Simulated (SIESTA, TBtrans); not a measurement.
# 1,4-butanedithiolate between adatoms on two Pt(111) faces, 3 x 3 cell: electron transport, part 3 of 3

A study of how the conductance of 1,4-butanedithiolate between adatoms on two Pt(111) faces, 3 x 3 cell changes with the level of theory. The current runs along the third cell vector; the first and last atoms are layers of the leads.

SIESTA 5.4.2 and TBtrans 5.4.2; PBE, numerical atomic orbitals (DZP), PseudoDojo norm-conserving files converted to PSML; other levels are named step by step (the session's first sound run).

So far, conductance (G₀): step 4 (transmission at zero bias, case PBE, DZP) 0.241. Also open channels of the lead: step 4 16.2.

## (5) The junction at zero bias, case basis SZP

This step: PBE, numerical atomic orbitals (SZP), PseudoDojo norm-conserving files converted to PSML; periodic run of the junction (SIESTA 5.4.2).

Changed here: basis SZP. A smaller basis is cheaper as a rule and a larger one more complete; the conductance shows what that is worth. The electrode was run again at this level first.

DEV.fdf

```
SystemLabel DEV
NumberOfAtoms 88
NumberOfSpecies 4
%block ChemicalSpeciesLabel
  1 78 Pt
  2 16 S
  3 1 H
  4 6 C
%endblock ChemicalSpeciesLabel
LatticeConstant 1.0 Ang
%block LatticeVectors
  8.421642 0.000000 0.000000
  4.210821 7.293356 0.000000
  0.000000 0.000000 30.273431
%endblock LatticeVectors
AtomicCoordinatesFormat Ang
%block AtomicCoordinatesAndAtomicSpecies
  0.000000 0.000000 1.146040 1
  1.403607 2.431119 1.146040 1
  2.807214 4.862237 1.146040 1
  2.807214 0.000000 1.146040 1
  4.210821 2.431119 1.146040 1
  5.614428 4.862237 1.146040 1
  5.614428 0.000000 1.146040 1
  7.018035 2.431119 1.146040 1
  8.421642 4.862237 1.146040 1
  1.403607 0.810373 3.438121 1
  2.807214 3.241491 3.438121 1
  4.210821 5.672610 3.438121 1
  4.210821 0.810373 3.438121 1
  5.614428 3.241491 3.438121 1
  7.018035 5.672610 3.438121 1
  7.018035 0.810373 3.438121 1
  8.421642 3.241491 3.438121 1
  9.825249 5.672610 3.438121 1
  2.807214 1.620746 5.730201 1
  4.210821 4.051864 5.730201 1
  5.614428 6.482983 5.730201 1
  5.614428 1.620746 5.730201 1
  7.018035 4.051864 5.730201 1
  8.421642 6.482983 5.730201 1
  8.421642 1.620746 5.730201 1
  9.825249 4.051864 5.730201 1
  11.228856 6.482983 5.730201 1
  4.210821 2.431119 7.793074 1
  3.585436 1.207972 9.699700 2
  2.502333 2.708920 11.226019 3
  3.140454 1.827784 11.346829 4
  4.975092 2.942671 11.621252 3
  2.558942 1.055127 11.859710 3
  4.393549 2.174336 12.146328 4
  5.034139 1.288826 12.245350 3
  3.387506 3.573427 13.443919 3
  4.028096 2.687916 13.542940 4
  5.862707 3.807118 13.829568 3
  3.446549 1.919582 14.068014 3
  5.281189 3.034463 14.342443 4
  5.919308 2.153325 14.463252 3
  4.836202 3.654272 15.989573 2
  4.210821 2.431119 17.896196 1
  1.403607 0.810373 19.959069 1
  2.807214 3.241491 19.959069 1
  4.210821 5.672610 19.959069 1
  4.210821 0.810373 19.959069 1
  5.614428 3.241491 19.959069 1
  7.018035 5.672610 19.959069 1
  7.018035 0.810373 19.959069 1
  8.421642 3.241491 19.959069 1
  9.825249 5.672610 19.959069 1
  2.807214 1.620746 22.251149 1
  4.210821 4.051864 22.251149 1
  5.614428 6.482983 22.251149 1
  5.614428 1.620746 22.251149 1
  7.018035 4.051864 22.251149 1
  8.421642 6.482983 22.251149 1
  8.421642 1.620746 22.251149 1
  9.825249 4.051864 22.251149 1
  11.228856 6.482983 22.251149 1
  0.000000 0.000000 24.543230 1
  1.403607 2.431119 24.543230 1
  2.807214 4.862237 24.543230 1
  2.807214 0.000000 24.543230 1
  4.210821 2.431119 24.543230 1
  5.614428 4.862237 24.543230 1
  5.614428 0.000000 24.543230 1
  7.018035 2.431119 24.543230 1
  8.421642 4.862237 24.543230 1
  1.403607 0.810373 26.835310 1
  2.807214 3.241491 26.835310 1
  4.210821 5.672610 26.835310 1
  4.210821 0.810373 26.835310 1
  5.614428 3.241491 26.835310 1
  7.018035 5.672610 26.835310 1
  7.018035 0.810373 26.835310 1
  8.421642 3.241491 26.835310 1
  9.825249 5.672610 26.835310 1
  2.807214 1.620746 29.127391 1
  4.210821 4.051864 29.127391 1
  5.614428 6.482983 29.127391 1
  5.614428 1.620746 29.127391 1
  7.018035 4.051864 29.127391 1
  8.421642 6.482983 29.127391 1
  8.421642 1.620746 29.127391 1
  9.825249 4.051864 29.127391 1
  11.228856 6.482983 29.127391 1
%endblock AtomicCoordinatesAndAtomicSpecies
XC.Functional GGA
XC.Authors PBE
PAO.BasisSize SZP
PAO.EnergyShift 0.01 Ry
PAO.SplitNorm 0.15
Mesh.Cutoff 300 Ry
ElectronicTemperature 300 K
Spin non-polarized
MaxSCFIterations 200
SCF.MustConverge true
SCF.DM.Tolerance 0.0001
SCF.H.Tolerance 0.001 eV
SCF.Mixer.Method Pulay
SCF.Mixer.Weight 0.05
SCF.Mixer.History 10
WriteMullikenPop 1
%block kgrid.MonkhorstPack
  4 0 0 0.0
  0 4 0 0.0
  0 0 2 0.0
%endblock kgrid.MonkhorstPack
%block TS.Elecs
  Left
  Right
%endblock TS.Elecs
%block TS.Elec.Left
  HS ELEC.TSHS
  chemical-potential Left
  semi-inf-direction -A3
  electrode-position 1
  bulk false
  Eta 0.0001 eV
  Out-of-core true
  tbt.Out-of-core false
%endblock TS.Elec.Left
%block TS.Elec.Right
  HS ELEC.TSHS
  chemical-potential Right
  semi-inf-direction +A3
  electrode-position end -1
  bulk false
  Eta 0.0001 eV
  Out-of-core true
  tbt.Out-of-core false
%endblock TS.Elec.Right
%block TS.ChemPots
  Left
  Right
%endblock TS.ChemPots
%block TS.ChemPot.Left
  mu V/2
  contour.eq
    begin
      C-Left
      T-Left
    end
%endblock TS.ChemPot.Left
%block TS.Contour.C-Left
  part circle
  from -120.0 eV + V/2 to -10 kT + V/2
  points 40
  method g-legendre
%endblock TS.Contour.C-Left
%block TS.Contour.T-Left
  part tail
  from prev to inf
  points 10
  method g-fermi
%endblock TS.Contour.T-Left
%block TS.ChemPot.Right
  mu -V/2
  contour.eq
    begin
      C-Right
      T-Right
    end
%endblock TS.ChemPot.Right
%block TS.Contour.C-Right
  part circle
  from -120.0 eV - V/2 to -10 kT - V/2
  points 40
  method g-legendre
%endblock TS.Contour.C-Right
%block TS.Contour.T-Right
  part tail
  from prev to inf
  points 10
  method g-fermi
%endblock TS.Contour.T-Right
TS.Elecs.Neglect.Principal true
TS.Contours.Eq.Pole 2.5 eV
%block TS.Contours.nEq
  neq
%endblock TS.Contours.nEq
%block TS.Contour.nEq.neq
  part line
  from -|V|/2 - 5 kT to |V|/2 + 5 kT
  delta 0.02 eV
  method mid-rule
%endblock TS.Contour.nEq.neq
SaveElectrostaticPotential true
DM.UseSaveDM true
SolutionMethod diagon
TS.HS.Save true
```

On the command line:

```
OMP_NUM_THREADS=1 mpirun -n 4 siesta DEV.fdf > szp.scf0.out
```

The log of the run:

```text
[...]
initatomlists: Number of atoms, orbitals, and projectors:     88  1048  2476
siesta: k-grid: Number of k-points = 23
Attempting to read DM from file... Failed...
InitMesh: MESH = 80 x 80 x 320 = 2048000
[...]
iscf     Eharris(eV)        E_KS(eV)     FreeEng(eV)     dDmax    Ef(eV) dHmax(eV)
[...]
scf:   30  -264228.938885  -264228.938876  -264229.295286  0.000043 -3.277562  0.002852
   scf:   31  -264228.938879  -264228.938878  -264229.295287  0.000026 -3.277534  0.002446
   scf:   32  -264228.938883  -264228.938880  -264229.295287  0.000027 -3.277503  0.001277
   scf:   33  -264228.938876  -264228.938878  -264229.295288  0.000031 -3.277471  0.000550
[...]
SCF Convergence by DM+H criterion
max |DM_out - DM_in|         :     0.0000313398
max |H_out - H_in|      (eV) :     0.0005503569
SCF cycle converged after 33 iterations
siesta:         Total = -264228.938878
siesta:         Fermi =      -3.277471
dhscf: Vacuum level (max, mean) =    1.950684    1.570086 eV
Job completed
```

It took 21 min on 4 MPI ranks of Arm Neoverse V1, shared host; peak memory 1.6 GiB.

Numbers from this step:

```
free energy  : -264229.2953 eV
Fermi energy : -3.277 eV
orbitals     : 1048
```

The largest force on an atom between the electrode layers is 2.6 eV/Å, so this geometry lies well off its minimum at this level.

## (6) Transmission at zero bias, case basis SZP

This step: PBE, numerical atomic orbitals (SZP), PseudoDojo norm-conserving files converted to PSML; Hamiltonian of the periodic cell between leads' self-energies (TBtrans 5.4.2).

TBT.fdf

```
TS.Voltage 0 eV
TBT.HS DEV.TSHS
%block TBT.k
  4 0 0 0.0
  0 4 0 0.0
  0 0 1 0.0
%endblock TBT.k
%block TBT.Contour.line
  from -1.02 eV to 1.02 eV
  delta 0.04 eV
  method mid-rule
%endblock TBT.Contour.line
TBT.T.Bulk true
TBT.DOS.Gf true
TBT.T.Eig 3
TBT.Elecs.Eta 0.0001 eV
%include DEV.fdf
```

On the command line:

```
OMP_NUM_THREADS=1 mpirun -n 4 tbtrans TBT.fdf > szp.tbt0.out
```

The log of the run:

```text
[set-up: chosen lines alone; mixer, timer, moment and ruler lines and repeats of a warning are left out throughout]
                           *  WELCOME TO TBtrans  *
reinit: Reading from file TBT.fdf
reinit: System Label: DEV
tbt: Number of transport k-points = 10
tbt: Electronic temperature (reference)             =  300.0000 K
tbt: No applied bias
tbt:           >> Electrodes <<
tbt: >> Left
tbt:   Chemical shift                               =    0.000000 eV
tbt:   Electronic temperature                       =  300.000000 K
[...]
tbt:   Electronic temperature                       =  300.000000 K
tbt:   Electrode self-energy imaginary Eta          =  0.1000E-03 eV
ts:              >> TBtrans contour <<
 Left principal cell is perfect!
 Right principal cell is perfect!
Region (34): [A]-device
  [ 28 -- 61 ]
  [ 1 -- 27 ]
  [ 28 -- 35 ]
  [ 62 -- 88 ]
  [ 43 -- 61 ]
Region (3): [TRI] device region
tbt: [memory] sum of electrode and sparse: 32.954 MB
tbt: Estimated file size of DEV.TBT.nc: 2.062 MB
[...]
Currents (ensure entire Fermi function window):
Left -> Right, V [V] / I [A]:  0.00000     V /  0.00000     A
Left -> Right, V [V] / P [W]:  0.00000     V /  0.00000     W
```

The job ended after 9.6 min (4 MPI ranks; peak memory 0.43 GiB).

This step gave:

```
transmission at the Fermi level : 0.1624
conductance                     : 0.1856 G₀
thermopower                     : 64.44 μV/K
```

One spin. Transmission against energy, zero at the Fermi level:

| energy (eV) | transmission |
| --- | --- |
| -1.000 | 0.0500 |
| -0.960 | 0.0566 |
| -0.880 | 0.0527 |
| -0.840 | 0.0575 |
| -0.800 | 0.0852 |
| -0.720 | 0.0788 |
| -0.680 | 0.0949 |
| -0.640 | 0.113 |
| -0.560 | 0.173 |
| -0.520 | 0.191 |
| -0.440 | 0.284 |
| -0.400 | 0.317 |
| -0.360 | 0.411 |
| -0.280 | 0.541 |
| -0.240 | 0.570 |
| -0.200 | 0.596 |
| -0.120 | 0.499 |
| -0.080 | 0.403 |
| -0.040 | 0.230 |
| 0.000 | 0.162 |
| 0.040 | 0.121 |
| 0.080 | 0.105 |
| 0.120 | 0.0720 |
| 0.200 | 0.0393 |
| 0.240 | 0.0400 |
| 0.280 | 0.0222 |
| 0.360 | 0.00843 |
| 0.400 | 0.00589 |
| 0.440 | 0.00363 |
| 0.520 | 0.00275 |
| 0.560 | 0.00274 |
| 0.640 | 0.00210 |
| 0.680 | 0.00198 |
| 0.720 | 0.00163 |
| 0.800 | 0.00112 |
| 0.840 | 9.7e-4 |
| 0.880 | 8.7e-4 |
| 0.960 | 7.2e-4 |
| 1.000 | 6.7e-4 |

The conductance is 0.186 G0, 23 % under that of the case PBE, DZP. That is a thermal mean; T at the Fermi level itself gives 0.162 G0. At the Fermi level one eigenchannel carries it, with T = 0.16 (means over the transverse mesh). The thermopower is positive, since T(E) falls through the Fermi level. By hand: Mott's formula S = −(π²k²T/3e) d ln T/dE has the factor 7.33 µV/K × eV at 300 K; T(−0.05 eV) = 0.2736 and T(+0.05 eV) = 0.1170 give a slope of -8.50 per eV and S ≈ 62.3 µV/K, against 64.4 from the full integral.

## (7) Levels compared

This step: transmission of one junction over levels of basis, functional and code, with cost (SIESTA post-processed).

The levels are set side by side. They share one geometry, unless a row names other leads, so they differ by the settings that each row names.

Times from shared hosts. Ladder, by row:

| level | program | T at E_F, sum over listed spins | conductance (G0) | r.m.s. of T(E) from the first row | core-minutes, all zero-bias steps |
| --- | --- | --- | --- | --- | --- |
| PBE, DZP | TBtrans | 0.2233 | 0.2413 | 0 | 359.3 |
| basis SZP | TBtrans | 0.1624 | 0.1856 | 0.04206 | 128.1 |

1e-10 stands for smaller values and for energies where a level's lead has no channel. Transmission against energy, zero at the Fermi level:

| energy (eV) | PBE, DZP | basis SZP |
| --- | --- | --- |
| -1.000 | 0.0739 | 0.0500 |
| -0.920 | 0.0733 | 0.0570 |
| -0.800 | 0.124 | 0.0852 |
| -0.720 | 0.106 | 0.0788 |
| -0.600 | 0.186 | 0.152 |
| -0.520 | 0.236 | 0.191 |
| -0.440 | 0.344 | 0.284 |
| -0.320 | 0.538 | 0.478 |
| -0.240 | 0.657 | 0.570 |
| -0.200 | 0.686 | 0.596 |
| -0.160 | 0.678 | 0.575 |
| -0.040 | 0.292 | 0.230 |
| 0.000 | 0.223 | 0.162 |
| 0.040 | 0.154 | 0.121 |
| 0.160 | 0.0739 | 0.0534 |
| 0.240 | 0.0525 | 0.0400 |
| 0.320 | 0.0187 | 0.0135 |
| 0.440 | 0.00599 | 0.00363 |
| 0.520 | 0.00377 | 0.00275 |
| 0.600 | 0.00340 | 0.00227 |
| 0.720 | 0.00194 | 0.00163 |
| 0.800 | 0.00135 | 0.00112 |
| 0.920 | 9.5e-4 | 7.9e-4 |
| 1.000 | 8.0e-4 | 6.7e-4 |

## (8) Summary of results

```yaml
conductance_pbe_dzp: 0.241 G₀
conductance_basis_szp: 0.186 G₀
```

What this shows: The conductance is 0.241 G0 by PBE, DZP and spans 0.186 (basis SZP) to 0.241 G0 (PBE, DZP) over the 2 levels of the ladder counted here; side tests aren't counted. So the choice matters moderately. Among rungs that give a conductance the cost spans 128 to 359 core-minutes on shared hosts, where costs within about 30 % count as alike and the number of cycles enters too; no other level comes within 10 % of the conductance by PBE, DZP. The geometry stands as built, unrelaxed; at zero bias the first case bears forces up to 1.6 eV/Å on atoms away from the electrode layers. Semilocal functionals misplace molecular levels, as a rule towards the Fermi level. The lower face lies in the electrode layer itself, so the junction's own Hamiltonian is kept there and the leads enter by their self-energies alone. The transverse mesh and the energy step were not refined, so the conductance is not shown to be converged. Spin-orbit coupling is left out. Of the session's 7 records, 1 is not shown: repeated electrode runs and relaxations, cycles of the same form as earlier ones, some side tests of settings, or summaries that rest on unsound runs.

[Logs are printed without paths, hosts, clocks, repeated set-up lines and the standing remarks that a program may print on its own settings, such as how far it seeks lower states.]

[Hosts, paths, dates, database ids (printed as entryN), source tags and the programs' standing remarks are cut or masked in the printed files.]

[The hand estimate by Mott's formula is printed only where it lies within 25 % of the full integral.]
